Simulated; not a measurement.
# Doped leads and a thin layer: GaN/AlN

Wanted: conductance against doping for GaN/AlN. The lead is GaN wurtzite(0001) and the layer set into it AlN wurtzite(0001), on a common net of side 3.22 Å (+0.0 % and +2.9 % against typed lattice constants near PBE's). Layer spacings come from each crystal relaxed along the normal on that net, and the joins take bond lengths estimated from both crystals. The first steps treat the bulk crystals alone.

Main program and level: unnamed code; PBE DFT, plane waves, PAW files, in the first sound run; inputs show where later runs differ.

## (1) Starting point

Symmetry: P6_3mc, No. 186, hexagonal system. The conventional cell has a = 3.220 Å, b = 3.220 Å, c = 5.240 Å, α = 90.00°, β = 90.00°, γ = 120.00°. Ga has 4 N at 1.97 to 1.98 Å nearest. Nearest to N lie 4 Ga at 1.97 to 1.98 Å. Farther neighbours and most contacts between anions are not listed.

## (2) Relaxing along the normal, strain 0, crystal GaN wurtzite(0001)

The crystal is held to the common net and relaxed along the normal.

Input file input.yaml:

```yaml
crystal:
  lattice:
    - [3.22, 0.0, 0.0]
    - [-1.61, 2.7886018002, 0.0]
    - [0.0, 0.0, 5.24]
  atoms:
    - { symbol: Ga, position: [0.3333333333, 0.6666666667, 0.0] }
    - { symbol: "N", position: [0.3333333333, 0.6666666667, 0.377] }
    - { symbol: Ga, position: [0.6666666667, 0.3333333333, 0.5] }
    - { symbol: "N", position: [0.6666666667, 0.3333333333, 0.877] }
kpoints:
  mp_grid: { grid: [8, 8, 4] }
scf:
  occupations: { method: fixed }
  max_iter: 120
hamiltonian:
  xc: pbe
output: {}
relax:
  f_tol: 0.01
  max_steps: 40
  cell: { fix: [a, b, angles] }
```

Command:

```bash
> dft run input.yaml --threads 4 --pin off --max-ram 16384MiB --backend cpu --events-out ev --progress --plain --runs-dir out
```

Numbers of over 12 decimals in the logs are rounded to 6 here.

The log of the run:

```text
Engine: dft, aarch64-unknown-linux-gnu
Pseudopotentials: kind: paw
Pseudopotential: Ga, paw, valence charge 13, recommended cutoff 420 eV (normal), Ga.paw
Pseudopotential: N, paw, valence charge 5, recommended cutoff 420 eV (normal), N.paw
Functional definition: PBE
  parameter kappa = 0.804
  parameter beta = 0.066725
  exchange = pbe_x(kappa = kappa, mu = beta*pi^2/3)
  correlation = pbe_c(beta = beta)
Crystal: 4 atoms, lattice volume = 47.052 Å³
Basis set: ecut = 420 eV, 941 PW (Γ), exchange–correlation on 48×48×72 points (8 copies of the dense FFT grid, shifted against one another)
Bands: 22, of which v1, the nominal top of the filled ones, is band 18 counted from 1 (17 counted from 0)
Symmetry: 12 space group operations
Space group: P63mc (ITA 186), of the structure as read, at distance tolerance 3.6e-5 Å
k-points: 30 of 256 (time reversal used)
Non-local potential: Ga, projectors of the file, l = 0: 2, l = 1: 2, l = 2: 3, l = 3: 1
Non-local potential: N, projectors of the file, l = 0: 2, l = 1: 2, l = 2: 1
PAW form: soft (Blöchl's): semilocal exchange-correlation on the pseudo side does not see the compensation charge
PAW one-centre angular grid: Ga, 590 points (default); XC on 64 Gauss nodes
PAW one-centre angular grid: N, 110 points (default); XC on 64 Gauss nodes
Initial density: superposition of atomic densities (neutral atoms: chi_scale 0, normalization atom), corrected by the library's trained network
Initial wavefunctions: pseudopotential atomic-orbital guess
Functional: x = pbe(κ = 0.804, μ = 0.219515), c = pbe(β = 0.066725)
SCF iter   1: F=—  HF=-8335.836148 eV  |F-HF|=—  |Δ(HF+E_count)|=         —  Δρ=8.64e-4  dr2=2.34e-4  ethr=1.77e-3  ⟨swp⟩=4.1  Hψ=2306  notcnv=0  defer=19
preconditioner: auto → Resta (q_TF=auto, 2.609 Å⁻¹)  ε∞=4.9  [insulator: Δε(μ)=1.705 eV  Ē_g=16.376 eV  n_scr=22 (ndim 8)  ℏωp=32.5 eV  f_vac=0.011  ε∞_Penn≈4.9]
SCF iter   2: F=—  HF=-8335.836661 eV  |F-HF|=—  |Δ(HF+E_count)|=   5.12e-4  Δρ=3.93e-4  dr2=2.96e-5  ethr=6.50e-7  ⟨swp⟩=2.1  Hψ=1503  notcnv=0  defer=60
SCF iter   3: F=—  HF=-8335.836773 eV  |F-HF|=—  |Δ(HF+E_count)|=   1.12e-4  Δρ=1.90e-4  dr2=7.98e-6  ethr=8.22e-8  ⟨swp⟩=2.0  Hψ=1155  notcnv=0  defer=12
SCF iter   4: F=—  HF=-8335.836803 eV  |F-HF|=—  |Δ(HF+E_count)|=   3.00e-5  Δρ=6.06e-5  dr2=1.31e-6  ethr=2.22e-8  ⟨swp⟩=2.0  Hψ=1178  notcnv=0  defer=58
SCF iter   5: F=—  HF=-8335.836806 eV  |F-HF|=—  |Δ(HF+E_count)|=   3.18e-6  Δρ=2.07e-5  dr2=1.11e-7  ethr=3.64e-9  ⟨swp⟩=2.0  Hψ=1198  notcnv=0  defer=59
SCF iter   6: F=-8335.836806 eV  HF=-8335.836806 eV  |F-HF|=2.30e-9  |Δ(HF+E_count)|=   2.87e-7  Δρ=4.98e-6  dr2=9.75e-9  ethr=2.78e-10  ⟨swp⟩=4.0  Hψ=2327  notcnv=0
SCF 1 converged in 6 iterations: F = -8335.836806 eV  dr2 = 9.75e-9
  greatest PAW one-centre occupation: 0.995 electrons in one spin orbital (limit 2), on the Ga atom at site 2 (counted from 0), in its partial waves of l = 2
relax step   1: F+E_penalty+E_count = -8335.83680639 eV  Δ(F+E_penalty+E_count) = +0.000e0 eV  max|allowed force component| = 5.794e-3 eV/Å  Δτ_max = 0.0000 Å  P = -0.077 GPa  Ω = 47.052 Å³  fix = [a, b, alpha, beta, gamma]  reactions: a -0.157, b -0.157 GPa  (6 SCF iters, dr2 threshold 1.00e-7 eV, accepted)
Crystal: 4 atoms, lattice volume = 47.064 Å³
Initial density: handed on by an earlier stage of this run
Initial wavefunctions: those handed on with the density
iter 1 solved again at ethr=4.86e-9 eV; its pass at ethr=3.10e-3 eV (dr2=1.75e-6 eV) is discarded
SCF iter   1: F=—  HF=-8335.836771 eV  |F-HF|=—  |Δ(HF+E_count)|=         —  Δρ=7.34e-5  dr2=1.80e-6  ethr=4.86e-9  ⟨swp⟩=2.1  Hψ=2983  notcnv=0
automatic band count: iteration 1 solves 21 bands in place of 22: the levels show a gap, and the empty bands left out lie too high to hold charge; the band table lists the bands solved (type scf.n_extra_bands for more)
preconditioner: auto → Resta (q_TF=auto, 2.609 Å⁻¹)  ε∞=5.2  [insulator: Δε(μ)=1.709 eV  Ē_g=15.878 eV  n_scr=22 (ndim 8)  ℏωp=32.5 eV  f_vac=0.012  ε∞_Penn≈5.2]
SCF iter   2: F=—  HF=-8335.836775 eV  |F-HF|=—  |Δ(HF+E_count)|=   3.50e-6  Δρ=2.97e-5  dr2=2.07e-7  ethr=4.86e-9  ⟨swp⟩=2.0  Hψ=807  notcnv=0
SCF iter   3: F=—  HF=-8335.836775 eV  |F-HF|=—  |Δ(HF+E_count)|=   2.23e-8  Δρ=1.16e-5  dr2=4.57e-8  ethr=5.74e-10  ⟨swp⟩=1.5  Hψ=826  notcnv=0
SCF iter   4: F=-8335.836775 eV  HF=-8335.836775 eV  |F-HF|=2.89e-9  |Δ(HF+E_count)|=   2.86e-9  Δρ=2.73e-6  dr2=3.32e-9  ethr=4.60e-11  ⟨swp⟩=4.0  Hψ=2361  notcnv=0
SCF 2 converged in 4 iterations: F = -8335.836775 eV  dr2 = 3.32e-9
relax step   2: F+E_penalty+E_count = -8335.83677480 eV  Δ(F+E_penalty+E_count) = +3.160e-5 eV  max|allowed force component| = 3.551e-3 eV/Å  Δτ_max = 0.0002 Å  P = -0.124 GPa  Ω = 47.064 Å³  energy of the carried Pulay correction = -3.861e-5 eV  fix = [a, b, alpha, beta, gamma]  reactions: a -0.185, b -0.185 GPa  (4 SCF iters, dr2 threshold 1.65e-8 eV, accepted)
Initial wavefunctions: pseudopotential atomic-orbital guess (no wavefunctions were taken with the density)
iter 1 solved again at ethr=2.15e-8 eV; its pass at ethr=3.10e-3 eV (dr2=7.75e-6 eV) is discarded
SCF iter   1: F=—  HF=-8335.836778 eV  |F-HF|=—  |Δ(HF+E_count)|=         —  Δρ=3.21e-6  dr2=3.29e-9  ethr=2.15e-8  ⟨swp⟩=3.1  Hψ=4310  notcnv=0  defer=60
preconditioner: auto → Resta (q_TF=auto, 2.609 Å⁻¹)  ε∞=4.9  [insulator: Δε(μ)=1.709 eV  Ē_g=16.378 eV  n_scr=22 (ndim 8)  ℏωp=32.5 eV  f_vac=0.012  ε∞_Penn≈4.9]
SCF iter   2: F=—  HF=-8335.836784 eV  |F-HF|=—  |Δ(HF+E_count)|=   6.74e-6  Δρ=1.76e-6  dr2=1.16e-9  ethr=9.13e-12  ⟨swp⟩=2.2  Hψ=1210  notcnv=0  defer=7
SCF iter   3: F=—  HF=-8335.836784 eV  |F-HF|=—  |Δ(HF+E_count)|=   2.47e-9  Δρ=1.03e-6  dr2=4.93e-10  ethr=3.22e-12  ⟨swp⟩=2.0  Hψ=1123  notcnv=0  defer=7
SCF iter   4: F=-8335.836784 eV  HF=-8335.836784 eV  |F-HF|=5.82e-11  |Δ(HF+E_count)|=  9.59e-10  Δρ=2.69e-7  dr2=1.35e-11  ethr=1.00e-12  ⟨swp⟩=3.0  Hψ=2679  notcnv=0
SCF 3 converged in 4 iterations: F = -8335.836784 eV  dr2 = 1.35e-11
relax step   3: F+E_penalty+E_count = -8335.83678427 eV  Δ(F+E_penalty+E_count) = -9.474e-6 eV  max|allowed force component| = 3.572e-3 eV/Å  Δτ_max = 0.0000 Å  P = -0.123 GPa  Ω = 47.064 Å³  fix = [a, b, alpha, beta, gamma]  reactions: a -0.184, b -0.184 GPa  stress off target by 5.48e-4 GPa on what of the cell is left free  SCF on the basis re-selected at this cell (its energy is not comparable with the rows above)  (4 SCF iters)
basis re-selected at this cell: Δ(F+E_penalty+E_count) = -9.474e-6 eV, ΔP = +0.001 GPa vs the last step (what re-selecting the basis moved, of the pressure what is left beyond the Pulay correction that the steps carried, after the strain that the cell walked since its last selection, with what the two solves' SCF thresholds leave and, on support functions, any second-order correction that the steps lacked; it is no m [...]
SCF converged after 4 iterations
Free energy (F): -8335.836784 eV
Harris-Foulkes:  -8335.836784 eV  (|F-HF|=5.82e-11)
Internal energy: -8335.836784 eV  (E = F + TS)
E sigma→0 (E₀):  -8335.836784 eV
Fermi energy:    9.249595 eV
--- Per-component energies (eV) ---
  E_band       = -24.407460
  E_kinetic    = 492.134608
  E_local      = -3950.774927  (includes V_loc(G=0)·N_el)
  E_nonlocal   = 948.671159
  E_hartree    = 1814.076355
  E_xc         = -256.781453
  E_vxc        = -267.197016  (∫ρ·V_xc dr)
  E_paw        = -4240.966249  (= ΣΔE_a)
  E_vpaw       = -875.394189  (= ΣTr[D̂ρ^β])
  E_aug_tail   = 0.000158  (compensation charges beyond the density's cutoff)
  E_ewald      = -3142.196435
  E_smearing   = -0.000000  (= −TS)
  E_closure    = 0.000000  (closes the sum)
  Σ components = -8335.836784   (vs F -8335.836784, Δ=0.00e0)
--- Forces (eV/Å), atoms counted from 1 ---
  atom   1  Ga     0.00000000    -0.00000000     0.00357302
  atom   2  N     -0.00000000    -0.00000000    -0.00357026
  atom   3  Ga    -0.00000000     0.00000000     0.00357302
  atom   4  N      0.00000000     0.00000000    -0.00357026
  max |Σ_I F_I| component: 5.52e-6 eV/Å
--- Stress (GPa, compression-positive) ---
       -0.183889      -0.000000       0.000000
       -0.000000      -0.183889       0.000000
        0.000000      -0.000000      -0.000548
  P = ⅓ Tr σ = -0.1228 GPa (-1.228 kbar)
--- Relaxed structure (2 steps of the walk, 2 accepted, 1 SCFs on fresh bases) ---
  F+E_penalty+E_count = -8335.83678427 eV   max|allowed force component| = 3.572e-3 eV/Å   (the final SCF, on the basis selected at the relaxed cell)
  cell:  # Å, volume = 47.0640 Å³
    - [3.220000, 0, 0]
    - [-1.610000, 2.788602, 0]
    - [0, 0, 5.241386]
  atoms:
    - { symbol: Ga, position: [0.333333, 0.666667, 3.997305221662624e-5] }
    - { symbol: N, position: [0.333333, 0.666667, 0.376960] }
    - { symbol: Ga, position: [0.666667, 0.333333, 0.500040] }
    - { symbol: N, position: [0.666667, 0.333333, 0.876960] }
```

The job ended after 5.1 s (4 threads of Arm Neoverse V1, shared host; peak memory 0.43 GiB; 8.2 s of CPU time).

Little changed from the start: no atom moved by 0.005 Å and no cell edge by 0.1 %.

This step gave:

```
free energy  : -8335.8368 eV
Fermi energy : 9.250 eV
pressure     : -0.1228 GPa
```

## (3) The bulk crystal and its band edges, strain 0, crystal GaN wurtzite(0001)

The band edges of this cell are searched, off the mesh as well.

Input file input.yaml:

```yaml
crystal:
  lattice:
    - [3.22, 0.0, 0.0]
    - [-1.61, 2.7886018002, 0.0]
    - [0.0, 0.0, 5.2413860988]
  atoms:
    - { symbol: Ga, position: [0.3333333333, 0.6666666667, 3.99731e-05] }
    - { symbol: "N", position: [0.3333333333, 0.6666666667, 0.3769600269] }
    - { symbol: Ga, position: [0.6666666667, 0.3333333333, 0.5000399731] }
    - { symbol: "N", position: [0.6666666667, 0.3333333333, 0.8769600269] }
kpoints:
  mp_grid: { grid: [12, 12, 6] }
  band_path: { path: [VBM, CBM], npoints: 24 }
scf:
  occupations: { method: fixed }
  max_iter: 120
hamiltonian:
  xc: pbe
output:
  eigenvalues: true
checkpoint:
  write: GaN.run
  compress: false
  write_wavefunctions: false
```

The log of the run:

```text
[...]
Crystal: 4 atoms, lattice volume = 47.064 Å³
Basis set: ecut = 420 eV, 941 PW (Γ)
Bands: 22, of which v1, the nominal top of the filled ones, is band 18 counted from 1 (17 counted from 0)
Symmetry: 12 space group operations
[...]
k-points: 76 of 864 (time reversal used)
[...]
SCF iter   1: F=—  HF=-8335.836817 eV  |F-HF|=—  |Δ(HF+E_count)|=         —  Δρ=8.81e-4  dr2=2.52e-4  ethr=1.77e-3  ⟨swp⟩=4.2  Hψ=5851  notcnv=0  defer=60
[...]
SCF iter   6: F=-8335.837518 eV  HF=-8335.837518 eV  |F-HF|=3.36e-9  |Δ(HF+E_count)|=   2.90e-7  Δρ=4.45e-6  dr2=7.91e-9  ethr=2.78e-10  ⟨swp⟩=4.3  Hψ=5414  notcnv=0
SCF 1 converged in 6 iterations: F = -8335.837518 eV  dr2 = 7.91e-9
[...]
NSCF: frozen V_eff on 28 k-points
[...]
SCF converged after 6 iterations
Free energy (F): -8335.837518 eV
[...]
Internal energy: -8335.837518 eV  (E = F + TS)
E sigma→0 (E₀):  -8335.837518 eV
Fermi energy:    9.249139 eV
[...]
--- Band table (eV; the first three rows and the last of 76) ---
  k-point 0: bands = [... 14 lower, 8.2523, 9.2188, 9.2491, 9.2491, 10.9583, 13.3046, 18.2743, 18.9761]
  k-point 1: bands = [... 14 lower, 8.3160, 8.3916, 9.1796, 9.1796, 11.6648, 13.3595, 18.0834, 19.0102]
  k-point 2: bands = [... 14 lower, 8.4921, 8.4921, 8.9910, 8.9910, 12.6582, 13.4484, 17.6896, 18.1220]
  k-point 75: bands = [... 14 lower, 5.2170, 5.2170, 7.8375, 7.8375, 15.4804, 15.4804, 16.5028, 16.5028]
```

Elapsed: 3.6 s, on 4 threads; peak memory 0.45 GiB; 13 s of CPU time.

This step gave:

| Quantity | Value |
| --- | --- |
| free energy | -8335.8375 eV |
| Fermi energy | 9.249 eV |
| gap on the k-mesh | 1.709 eV |
| gap on path | 1.709 eV, by band count; negative where bands overlap |
| edge places on path | 0, 0 1/A along the path |

Levels at VBM (eV): -6.85, -1.00, -1.00, -0.03, 0.00, 0.00, 1.71, 4.06.

The searched edges give 1.71 eV, as on the mesh.

(Part 1 of 4 ends here.)

[Logs are printed without paths, hosts, clocks, repeated set-up lines and the standing remarks that a program may print on its own settings, such as how far it seeks lower states.]

[Hosts, paths, dates, database ids (printed as entryN), source tags and the programs' standing remarks are cut or masked in the printed files.]
